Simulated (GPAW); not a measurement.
# zinc-blende (ZnSe)₁₋ₓ(CdSe)ₓ at x = 0: the Se K absorption edge, part 2 of 2

Aim: the Se K edge in zinc-blende (ZnSe)₁₋ₓ(CdSe)ₓ at x = 0, one member of a composition series.

GPAW 26.7.0; X-ray absorption from dipole matrix elements to empty bands, plane-wave PAW LDA.

So far. Step 2 (Ground state of the crystal): The mesh shows a gap of 1.04 eV. The excited electron is kept all the same, so that all members of the series, with or without a gap, are treated alike.

## (4) Spectrum with XCH, Se atom 2

The holes are 8.0 Å apart. In GPAW the data set carries the hole's charge, so charge=0 means a charged cell and charge=-1 a neutral one. The excited electron is kept in the cell, where it fills the lowest empty states and screens the hole. After the field has converged, empty bands are computed with the density fixed and the dipole matrix elements are summed.

The absorber has 4 Zn at 2.45 Å (tetrahedral).

xas.py reads:

```python
import numpy as np
from ase import Atoms
from ase.parallel import parprint, paropen
from gpaw import GPAW, PW, FermiDirac, Mixer, MixerDif, setup_paths
from gpaw.test import gen
setup_paths.insert(0, '.')
gen('Se', name='fch1s', xcname='LDA', corehole=(1, 0, 1), write_xml=True)
from gpaw.mpi import world
world.barrier()

atoms = Atoms('ZnSeZnSeZnSeZnSeZnSeZnSeZnSeZnSe',
    cell=[[0, 5.668, 5.668],
     [5.668, 0, 5.668],
     [5.668, 5.668, 0]],
    scaled_positions=[[0, 0, 0],
     [0.125, 0.125, 0.125],
     [0, 0, 0.5],
     [0.125, 0.125, 0.625],
     [0, 0.5, 0],
     [0.125, 0.625, 0.125],
     [0, 0.5, 0.5],
     [0.125, 0.625, 0.625],
     [0.5, 0, 0],
     [0.625, 0.125, 0.125],
     [0.5, 0, 0.5],
     [0.625, 0.125, 0.625],
     [0.5, 0.5, 0],
     [0.625, 0.625, 0.125],
     [0.5, 0.5, 0.5],
     [0.625, 0.625, 0.625]],
    pbc=True)
atoms.calc = calc = GPAW(legacy_gpaw=True, mode=PW(400, force_complex_dtype=True), xc='LDA', setups={1: 'fch1s'},
    kpts={'size': (3, 3, 3), 'gamma': True}, occupations=FermiDirac(0.04),
    charge=-1, mixer=Mixer(0.1, 5, 50), maxiter=150,
    convergence={'density': 0.0001, 'eigenstates': 1e-6}, txt='scf.txt')
energy = atoms.get_potential_energy() + calc.get_reference_energy()
ef = calc.get_fermi_level()
out = dict(energy=energy, fermi=ef, forces=atoms.get_forces().tolist())
parprint(f'all-electron energy {energy:.4f} eV, Fermi level {ef:.4f} eV')
ev = np.array([[calc.get_eigenvalues(k, s) for k in range(len(calc.get_ibz_k_points()))] for s in range(calc.get_number_of_spins())])
out['homo'], out['lumo'], out['counts'] = ev[ev < ef].max(), ev[ev > ef].min(), sorted(set((ev < ef).sum((0, 2)).tolist()))
out['filled'] = (ev[:, 0] < ef).sum(1).tolist()

from ase.units import Ha
from gpaw.xas import dipole_matrix_elements
nb = int(calc.get_number_of_electrons() / 2) + 186
top, nb = nb, nb + 8 + nb // 12
nscf = calc.fixed_density(kpts={'size': (4, 4, 4), 'gamma': True}, nbands=nb,
    convergence={'bands': top, 'eigenstates': 5e-3}, maxiter=60, txt='nscf.txt')
cell = atoms.cell.array
ops = [cell.T @ U.T @ np.linalg.inv(cell.T) for U in nscf.wfs.kd.symmetry.op_scc]
filled = [72]  # bands filled in the ground state, by spin
E = np.arange(-6, 30, 0.1)
fwhm = np.interp(E, [4, 25], [2.33, 3.5])
Y, X, zero, highest = 0, 0, 1e9, 1e9
for spin in range(nscf.get_number_of_spins()):
    wfs = nscf.wfs
    mine = wfs.bd.get_slice()  # this rank's bands
    A = dipole_matrix_elements(wfs.setups[1])
    eps = np.zeros((wfs.kd.nibzkpts, nb))
    d = np.zeros((3, A.shape[1], wfs.kd.nibzkpts, nb), complex)
    for kpt in wfs.kpt_u:
        if kpt.s == spin and 1 in kpt.P_ani:
            eps[kpt.k, mine] = kpt.eps_n * Ha
            d[:, :, kpt.k, mine] = (kpt.weight * wfs.nspins / 2) ** 0.5 * np.inner(A, kpt.P_ani[1])
    world.sum(eps)
    world.sum(d)
    T = np.einsum('amkn,bmkn->abkn', d, d.conj()).real
    T = sum(np.einsum('ai,ijkn,bj->abkn', R, T, R) for R in ops) / len(ops)
    empty = np.ones_like(eps, bool) & (np.arange(nb) >= filled[spin])
    zero, highest = min(zero, eps[empty].min()), min(highest, eps[:, top - 1].min())
    lines = [(eps, T, empty)] if spin == 0 else lines + [(eps, T, empty)]
for eps, T, empty in lines:
    f = np.einsum('aakn->akn', T).reshape(3, -1)
    x = eps.ravel() - zero
    w = np.interp(x, E, fwhm) / 2.35482
    g = np.exp(-0.5 * ((E[:, None] - x) / w) ** 2) / (w * (2 * np.pi) ** 0.5)
    Y = Y + (f * empty.ravel()) @ g.T
    X = X + (f * ~empty.ravel()) @ g.T
out.update(E=E.round(2).tolist(), xas=Y.tolist(), xes=X.tolist(), zero=zero, valid=highest - zero, nk=len(eps), nb=nb)
for i in range(0, len(E), 10):
    parprint(f'{E[i]:7.2f}', *(f'{v:10.3e}' for v in Y[:, i]))
import json
with paropen('out.json', 'w') as f:
    json.dump(out, f)
```

On the command line:

```console
> OMP_NUM_THREADS=1 mpirun -n 4 gpaw python xas.py
```

Numbers of over 12 decimals in the logs are rounded to 6 here.

Log:

```text
Input parameters:
  charge: -1
  convergence: {density: 0.0001,
                eigenstates: 1e-06}
  kpts: {gamma: True,
         size: (3, 3, 3)}
  maxiter: 150
  mixer: {backend: pulay,
          beta: 0.1,
          method: separate,
          nmaxold: 5,
          weight: 50}
  mode: {ecut: 400.0,
         force_complex_dtype: True,
         name: pw}
  occupations: {fixmagmom: False,
                name: fermi-dirac,
                width: 0.04}
  setups: {1: fch1s}

Initialize ...

[... PAW data sets ...]

Reference energy: -905759.420203  # eV

Spin-paired calculation

[... convergence settings ...]
Symmetries present (total): 6
  [... symmetry matrices ...]

27 k-points: 3 x 3 x 3 Monkhorst-Pack grid
6 k-points in the irreducible part of the Brillouin zone
       k-points in crystal coordinates                weights
   0:     0.00000000    0.00000000    0.00000000          1/27
   1:     0.33333333    0.00000000   -0.33333333          6/27
   2:     0.33333333    0.00000000    0.00000000          6/27
   3:     0.33333333    0.33333333   -0.33333333          6/27
   4:     0.33333333    0.33333333    0.00000000          6/27
   5:     0.33333333    0.33333333    0.33333333          2/27

Wave functions: Plane wave expansion
  Cutoff energy: 400.000 eV
  Number of coefficients (min, max): 6605, 6616
  Pulay-stress correction: 0.000000 eV/Ang^3 (de/decut=0.000000)
  Using FFTW library
  Wavefunction extrapolation:
    Improved wavefunction reuse through dual PAW basis

Occupation numbers: Fermi-Dirac:
  width: 0.0400  # eV

Eigensolver
   Davidson(niter=2)

Densities:
  Coarse grid: 40*40*40 grid
  Fine grid: 80*80*80 grid
  Total Charge: 0.000000

Density mixing:
  Method: separate
  Backend: pulay
  Linear mixing parameter: 0.1
  old densities: 5
  Width of damping distribution: 1.1
  Damping of long wavelength oscillations: 50

[... Hamiltonian set-up ...]
Number of atoms: 16
Number of atomic orbitals: 104
Number of bands in calculation: 91
Number of valence electrons: 145
Bands to converge: occupied

... initialized

Initializing position-dependent things.

Density initialized from atomic densities
Creating initial wave functions:
  91 bands from LCAO basis set

                             Se

                    Se   Zn
                      Se
                Zn
             Se            Se
                  Zn
                  Se
         Zn            Zn
                    Se
              Zn
           Se   Zn

       Zn

Atomic positions and initial magnetic moments

Positions:
   0 Zn     0.000000    0.000000    0.000000    ( 0.0000,  0.0000,  0.0000)
   1 Se     1.417000    1.417000    1.417000    ( 0.0000,  0.0000,  0.0000)
   2 Zn     2.834000    2.834000    0.000000    ( 0.0000,  0.0000,  0.0000)
   3 Se     4.251000    4.251000    1.417000    ( 0.0000,  0.0000,  0.0000)
   4 Zn     2.834000    0.000000    2.834000    ( 0.0000,  0.0000,  0.0000)
   5 Se     4.251000    1.417000    4.251000    ( 0.0000,  0.0000,  0.0000)
   6 Zn     5.668000    2.834000    2.834000    ( 0.0000,  0.0000,  0.0000)
[...]
13 Se     4.251000    4.251000    7.085000    ( 0.0000,  0.0000,  0.0000)
  14 Zn     5.668000    5.668000    5.668000    ( 0.0000,  0.0000,  0.0000)
  15 Se     7.085000    7.085000    7.085000    ( 0.0000,  0.0000,  0.0000)

Unit cell:
           periodic     x           y           z      points  spacing
  1. axis:    yes    0.000000    5.668000    5.668000    40     0.1636
  2. axis:    yes    5.668000    0.000000    5.668000    40     0.1636
  3. axis:    yes    5.668000    5.668000    0.000000    40     0.1636

  Lengths:   8.015762   8.015762   8.015762
  Angles:   60.000000  60.000000  60.000000

Effective grid spacing dv^(1/3) = 0.1785

iter:   1   -70.508551
iter:   2   -70.066091   -0.26  -1.30
iter:   3   -68.147378   -1.14  -1.34
iter:   4   -68.181590   -1.76  -1.58
iter:   5   -68.102072   -2.28  -1.64
iter:   6   -68.074289   -3.27  -2.38
iter:   7   -68.069537c  -2.91  -2.45
iter:   8   -68.065030c  -3.47  -3.03
iter:   9   -68.063923c  -4.31  -2.94
iter:  10   -68.064004c  -4.64  -3.29
iter:  11   -68.063833c  -5.38  -3.44
iter:  12   -68.063883c  -4.96  -3.51
iter:  13   -68.063818c  -5.69  -3.52
iter:  14   -68.063820c  -6.62c -3.74
iter:  15   -68.063809c  -6.35c -3.71
iter:  16   -68.063798c  -6.82c -3.75
iter:  17   -68.063794c  -6.53c -4.36c

Converged after 17 iterations.

Dipole moment: (-29.648516, -29.648516, -29.648516) |e|*Ang

Energy contributions relative to reference atoms: (reference = -905759.420203)

Kinetic:       +111.450284
Potential:      -99.478280
External:        +0.000000
XC:             -79.367083
Entropy (-ST):   -0.012859
Local:           -0.662285
SIC:             +0.000000
--------------------------
Free energy:    -68.070224
Extrapolated:   -68.063794

Showing only first 2 kpts
 Kpt  Band  Eigenvalues  Occupancy
  0    70      3.53761    2.00000
  0    71      3.53761    2.00000
  0    72      4.33056    2.00000
  0    73      5.65137    1.99903

  1    70      2.47189    2.00000
  1    71      3.15425    2.00000
  1    72      6.44521    0.00001
[...]
Fermi level: 5.95650

No gap
No difference between direct/indirect transitions

Forces in eV/Ang:
  0 Zn   -0.59391   -0.59391   -0.59391
  1 Se   -0.00004   -0.00004   -0.00004
  2 Zn    0.59393    0.59393   -0.59394
  3 Se   -0.00000   -0.00000    0.06512
  4 Zn    0.59393   -0.59394    0.59393
  5 Se   -0.00000    0.06512   -0.00000
  6 Zn    0.03835   -0.03836   -0.03836
[...]
13 Se    0.00003    0.00003   -0.06505
 14 Zn    0.03836    0.03836    0.03836
 15 Se   -0.00000   -0.00000   -0.00000
Scalar-relativistic atomic LDA calculation for Se (Selenium, Z=34)
Core hole in 1s state (1s occupation: 1.0)
600 radial gridpoints.
|------------------------------------------------|
|------------------------------------------------|
[... the atom generator's iteration count ...]

Energy contributions:
-------------------------
Kinetic:    +1992.176532
XC:           -74.936171
Potential:  -3877.301897
-------------------------
Total:      -1960.061536

state      eigenvalue         ekin         rmax
-----------------------------------------------
1s^1.0 :  -473.814066   594.491378        0.029
2s^2.0 :   -62.777713   119.273514        0.162
2p^6.0 :   -56.419235   117.661311        0.128
3s^2.0 :    -8.945456    28.579454        0.490
3p^6.0 :    -6.765340    26.386029        0.482
3d^10.0:    -2.900021    21.587394        0.429
4s^2.0 :    -1.105925     4.504829        1.414
4p^4.0 :    -0.649487     3.202895        1.619
-----------------------------------------------
(units: Bohr and Hartree)

Generating PAW setup
Kinetic energy of the core from tauc = 1992.701230
Cutoffs:
rc(s)=1.600
rc(p)=1.900
rc(d)=1.600
rc(vbar)=1.440
rc(comp)=1.600
rc(nct)=1.900

Kinetic energy of the core states: 1970.355293
Charge: 1.0
Core electrons: 27.0
Valence electrons: 6.0
Pseudo-core charge: 0.688517
Shape function alpha=3.906
Pseudo-electron charge 7.123653
state    eigenvalue         norm
--------------------------------
4s(2) :    -1.105925     1.147115
*s    :    -0.105925
4p(4) :    -0.649487     1.035227
*p    :     0.350513
*d    :     0.000000
--------------------------------

Diagonalizing with gridspacing h=0.050

state   all-electron     PAW
-------------------------------
4s:      -1.105925    -1.106630
4p:      -0.649487    -0.650084
*d:                   -0.134651
*f:                   -0.017877
-------------------------------
all-electron energy -905827.4840 eV, Fermi level 5.9565 eV
[...]
27.00  9.368e-08  9.368e-08  9.368e-08
  28.00  8.535e-08  8.535e-08  8.535e-08
  29.00  7.330e-08  7.330e-08  7.330e-08
```

Wall time 2.9 min (4 MPI ranks of Intel Xeon 6975P-C (Granite Rapids), shared host); peak memory 0.57 GiB.

The Se K spectrum, Se atom 2, excited-electron core hole (neutral cell) (energy from the bottom of the conduction band, which holds the excited electron; intensity scaled to a mean of 1 over the first 20 eV):

| E (eV) | intensity |
| --- | --- |
| -2.0 | 0.00 |
| -1.4 | 0.00 |
| -0.8 | 0.02 |
| -0.2 | 0.08 |
| 0.4 | 0.22 |
| 1.0 | 0.48 |
| 1.6 | 0.82 |
| 2.2 | 1.13 |
| 2.8 | 1.33 |
| 3.4 | 1.41 |
| 4.0 | 1.42 |
| 4.6 | 1.43 |
| 5.2 | 1.43 |
| 5.8 | 1.46 |
| 6.4 | 1.50 |
| 7.0 | 1.51 |
| 7.6 | 1.43 |
| 8.2 | 1.30 |
| 8.8 | 1.15 |
| 9.4 | 0.99 |
| 10.0 | 0.81 |
| 10.6 | 0.66 |
| 11.2 | 0.57 |
| 11.8 | 0.58 |
| 12.4 | 0.65 |
| 13.0 | 0.75 |
| 13.6 | 0.84 |
| 14.2 | 0.91 |
| 14.8 | 0.95 |
| 15.4 | 0.95 |
| 16.0 | 0.94 |
| 16.6 | 0.93 |
| 17.2 | 0.93 |
| 17.8 | 0.92 |
| 18.4 | 0.90 |
| 19.0 | 0.86 |
| 19.6 | 0.82 |
| 20.2 | 0.80 |
| 20.8 | 0.82 |
| 21.4 | 0.86 |
| 22.0 | 0.90 |
| 22.6 | 0.92 |
| 23.2 | 0.91 |
| 23.8 | 0.90 |
| 24.4 | 0.89 |
| 25.0 | 0.92 |
| 25.6 | 0.96 |
| 26.2 | 1.00 |
| 26.8 | 1.02 |
| 27.4 | 0.99 |
| 28.0 | 0.92 |
| 28.6 | 0.84 |

Main maxima below 28 eV (height): 6.8 eV (1.52), 15.2 eV (0.95), 22.8 eV (0.92) and 26.8 eV (1.02). A K edge sees empty p states on the absorber.

The energy difference (zero at 12672 eV) isn't read as a photon energy: for so heavy an absorber the terms left out (the hole's spin, the functional's error) amount to tens of eV or more.

## (5) Reference energy of the cell

The absorbing element, whose data set is made anew, changes for the next run, so it gets a reference energy of its own.

scf.py reads:

```python
import numpy as np
from ase import Atoms
from ase.parallel import parprint, paropen
from gpaw import GPAW, PW, FermiDirac, Mixer, MixerDif, setup_paths
from gpaw.test import gen
setup_paths.insert(0, '.')
gen('Zn', name='nch1s', xcname='LDA', corehole=(1, 0, 0), write_xml=True)
from gpaw.mpi import world
world.barrier()

atoms = Atoms('ZnSeZnSeZnSeZnSeZnSeZnSeZnSeZnSe',
    cell=[[0, 5.668, 5.668],
     [5.668, 0, 5.668],
     [5.668, 5.668, 0]],
    scaled_positions=[[0, 0, 0],
     [0.125, 0.125, 0.125],
     [0, 0, 0.5],
     [0.125, 0.125, 0.625],
     [0, 0.5, 0],
     [0.125, 0.625, 0.125],
     [0, 0.5, 0.5],
     [0.125, 0.625, 0.625],
     [0.5, 0, 0],
     [0.625, 0.125, 0.125],
     [0.5, 0, 0.5],
     [0.625, 0.125, 0.625],
     [0.5, 0.5, 0],
     [0.625, 0.625, 0.125],
     [0.5, 0.5, 0.5],
     [0.625, 0.625, 0.625]],
    pbc=True)
atoms.calc = calc = GPAW(legacy_gpaw=True, mode=PW(400, force_complex_dtype=True), xc='LDA', setups={0: 'nch1s'},
    kpts={'size': (3, 3, 3), 'gamma': True}, occupations=FermiDirac(0.02),
    charge=0, mixer=Mixer(0.1, 5, 50), maxiter=150,
    convergence={'density': 0.0001, 'eigenstates': 1e-6}, txt='scf.txt')
energy = atoms.get_potential_energy() + calc.get_reference_energy()
ef = calc.get_fermi_level()
out = dict(energy=energy, fermi=ef, forces=atoms.get_forces().tolist())
parprint(f'all-electron energy {energy:.4f} eV, Fermi level {ef:.4f} eV')
ev = np.array([[calc.get_eigenvalues(k, s) for k in range(len(calc.get_ibz_k_points()))] for s in range(calc.get_number_of_spins())])
out['homo'], out['lumo'], out['counts'] = ev[ev < ef].max(), ev[ev > ef].min(), sorted(set((ev < ef).sum((0, 2)).tolist()))
out['filled'] = (ev[:, 0] < ef).sum(1).tolist()
import json
with paropen('out.json', 'w') as f:
    json.dump(out, f)
```

On the command line:

```console
> OMP_NUM_THREADS=1 mpirun -n 4 gpaw python scf.py
```

Log:

```text
Input parameters:
  convergence: {density: 0.0001,
                eigenstates: 1e-06}
  kpts: {gamma: True,
         size: (3, 3, 3)}
  maxiter: 150
  mixer: {backend: pulay,
          beta: 0.1,
          method: separate,
          nmaxold: 5,
          weight: 50}
  mode: {ecut: 400.0,
         force_complex_dtype: True,
         name: pw}
  occupations: {fixmagmom: False,
                name: fermi-dirac,
[...]
*s    :     0.771506
4p(0) :    -0.045217     1.008310
*p    :     0.954783
3d(10):    -0.383140     0.154691
*d    :     0.616860
--------------------------------

Diagonalizing with gridspacing h=0.050

state   all-electron     PAW
-------------------------------
4s:      -0.228494    -0.228671
4p:      -0.045217    -0.045275
3d:      -0.383140    -0.383726
*f:                    0.072913
-------------------------------
all-electron energy -918499.6965 eV, Fermi level 4.0606 eV
[key lines of the parts left out:]
Converged after 13 iterations.
Dipole moment: (-28.938500, -28.938500, -28.938500) |e|*Ang
Free energy:    -59.093746
Fermi level: 4.06059
```

Wall time 27 s (4 MPI ranks); peak memory 0.35 GiB; 1.8 min of CPU time.

Reference energy: -918499.696 eV with the cores included.

## (6) Spectrum with XCH, Zn atom 1

The holes are 8.0 Å apart. The excited electron is kept in the cell, where it fills the lowest empty states and screens the hole. After the field has converged, empty bands are computed with the density fixed and the dipole matrix elements are summed.

The absorber has 4 Se at 2.45 Å (tetrahedral).

xas.py, as its differences from that of step 4:

```diff
@@ -6,3 +6,3 @@
 setup_paths.insert(0, '.')
-gen('Se', name='fch1s', xcname='LDA', corehole=(1, 0, 1), write_xml=True)
+gen('Zn', name='fch1s', xcname='LDA', corehole=(1, 0, 1), write_xml=True)
 from gpaw.mpi import world
@@ -31,3 +31,3 @@
     pbc=True)
-atoms.calc = calc = GPAW(legacy_gpaw=True, mode=PW(400, force_complex_dtype=True), xc='LDA', setups={1: 'fch1s'},
+atoms.calc = calc = GPAW(legacy_gpaw=True, mode=PW(400, force_complex_dtype=True), xc='LDA', setups={0: 'fch1s'},
     kpts={'size': (3, 3, 3), 'gamma': True}, occupations=FermiDirac(0.04),
@@ -53,3 +53,3 @@
 E = np.arange(-6, 30, 0.1)
-fwhm = np.interp(E, [4, 25], [2.33, 3.5])
+fwhm = np.interp(E, [4, 25], [1.67, 3.5])
 Y, X, zero, highest = 0, 0, 1e9, 1e9
@@ -58,3 +58,3 @@
     mine = wfs.bd.get_slice()  # this rank's bands
-    A = dipole_matrix_elements(wfs.setups[1])
+    A = dipole_matrix_elements(wfs.setups[0])
     eps = np.zeros((wfs.kd.nibzkpts, nb))
@@ -62,5 +62,5 @@
     for kpt in wfs.kpt_u:
-        if kpt.s == spin and 1 in kpt.P_ani:
+        if kpt.s == spin and 0 in kpt.P_ani:
             eps[kpt.k, mine] = kpt.eps_n * Ha
-            d[:, :, kpt.k, mine] = (kpt.weight * wfs.nspins / 2) ** 0.5 * np.inner(A, kpt.P_ani[1])
+            d[:, :, kpt.k, mine] = (kpt.weight * wfs.nspins / 2) ** 0.5 * np.inner(A, kpt.P_ani[0])
     world.sum(eps)
```

On the command line:

```console
> OMP_NUM_THREADS=1 mpirun -n 4 gpaw python xas.py
```

Log:

```text
Input parameters:
  charge: -1
  convergence: {density: 0.0001,
                eigenstates: 1e-06}
  kpts: {gamma: True,
         size: (3, 3, 3)}
  maxiter: 150
  mixer: {backend: pulay,
          beta: 0.1,
          method: separate,
          nmaxold: 5,
          weight: 50}
  mode: {ecut: 400.0,
         force_complex_dtype: True,
         name: pw}
  occupations: {fixmagmom: False,
[...]
*d    :    -0.035193
--------------------------------

Diagonalizing with gridspacing h=0.050

state   all-electron     PAW
-------------------------------
4s:      -0.603317    -0.603615
4p:      -0.343743    -0.343956
3d:      -1.035193    -1.035651
*f:                   -0.018332
-------------------------------
all-electron energy -908826.6272 eV, Fermi level 5.9558 eV
[...]
28.00  1.521e-07  1.521e-07  1.521e-07
  29.00  1.515e-07  1.515e-07  1.515e-07
[key lines of the parts left out:]
Converged after 15 iterations.
Dipole moment: (-29.020945, -29.020945, -29.020945) |e|*Ang
Free energy:    -65.704962
Fermi level: 5.95576
```

Wall time 1.7 min (4 MPI ranks); peak memory 0.54 GiB; 6.9 min of CPU time.

The Zn K spectrum, Zn atom 1, excited-electron core hole (neutral cell) (energy from the bottom of the conduction band, which holds the excited electron; intensity scaled to a mean of 1 over the first 20 eV):

| E (eV) | intensity |
| --- | --- |
| -2.0 | 0.00 |
| -1.4 | 0.00 |
| -0.8 | 0.00 |
| -0.2 | 0.01 |
| 0.4 | 0.05 |
| 1.0 | 0.15 |
| 1.6 | 0.37 |
| 2.2 | 0.69 |
| 2.8 | 0.99 |
| 3.4 | 1.19 |
| 4.0 | 1.48 |
| 4.6 | 1.90 |
| 5.2 | 2.08 |
| 5.8 | 1.79 |
| 6.4 | 1.32 |
| 7.0 | 1.02 |
| 7.6 | 0.95 |
| 8.2 | 1.00 |
| 8.8 | 1.03 |
| 9.4 | 0.98 |
| 10.0 | 0.89 |
| 10.6 | 0.88 |
| 11.2 | 0.99 |
| 11.8 | 1.15 |
| 12.4 | 1.27 |
| 13.0 | 1.28 |
| 13.6 | 1.19 |
| 14.2 | 1.06 |
| 14.8 | 0.94 |
| 15.4 | 0.83 |
| 16.0 | 0.76 |
| 16.6 | 0.74 |
| 17.2 | 0.77 |
| 17.8 | 0.82 |
| 18.4 | 0.85 |
| 19.0 | 0.82 |
| 19.6 | 0.77 |
| 20.2 | 0.73 |
| 20.8 | 0.73 |
| 21.4 | 0.76 |
| 22.0 | 0.80 |
| 22.6 | 0.82 |
| 23.2 | 0.83 |
| 23.8 | 0.83 |
| 24.4 | 0.83 |
| 25.0 | 0.84 |
| 25.6 | 0.85 |
| 26.2 | 0.87 |
| 26.8 | 0.89 |
| 27.4 | 0.89 |
| 28.0 | 0.89 |
| 28.6 | 0.89 |

Main maxima below 28 eV (height): 5.2 eV (2.08), 8.8 eV (1.03), 12.8 eV (1.29) and 18.4 eV (0.85). 

The total-energy difference is 9673.07 eV. One term is added: -30.82 eV, since the hole is spin-paired here and a spin-polarised one costs that much less in the free atom (computed apart). The photon energy is then 9642.25 eV. The tabulated edge of the element is 9659 eV. The functional leaves an error in such absolute values: in the free atom LDA prices this hole 19.1 eV below PBE (computed apart), and PBE is itself good to a few eV.

## (7) Outcome

- absorber and edge: Se K, atom 2 of the ground-state input (counted from 1)
- surroundings: 4 Zn at 2.45 Å (tetrahedral)
- highest intensity below 24 eV: 6.8 eV above the zero, height 1.52

**Reading.** The Se K edge of atom 2, with 4 Zn at 2.45 Å (tetrahedral), has its highest intensity of the first 24 eV at 6.8 eV above the zero, 1.5 times the mean level of the first 20 eV (Gaussian full width 2.33 eV up to 4 eV, rising linearly to 3.5 eV at 25 eV). The script folds with a Gaussian, whereas the core hole's own line is a Lorentzian, so the onset is too steep and the first peak too high. Lifetime broadening is put in by hand, and intensities beyond about 20 eV depend on it and on the partial waves.

[Banner, clock and machine lines of the logs are left out without a mark of their own.]

[Logs are printed without paths, hosts, clocks, repeated set-up lines and the standing remarks that a program may print on its own settings, such as how far it seeks lower states.]

[Hosts, paths, dates, database ids (printed as entryN), source tags and the programs' standing remarks are cut or masked in the printed files.]

[Lists of maxima count a maximum above −3 eV only where it reaches 4 % of the highest in the window and stands out from its surroundings by 2 % of it (1.5 % where it reaches 55 %); shoulders and weaker maxima are passed over, and of the rest the first, up to two pre-edge ones and the few strongest are named.]
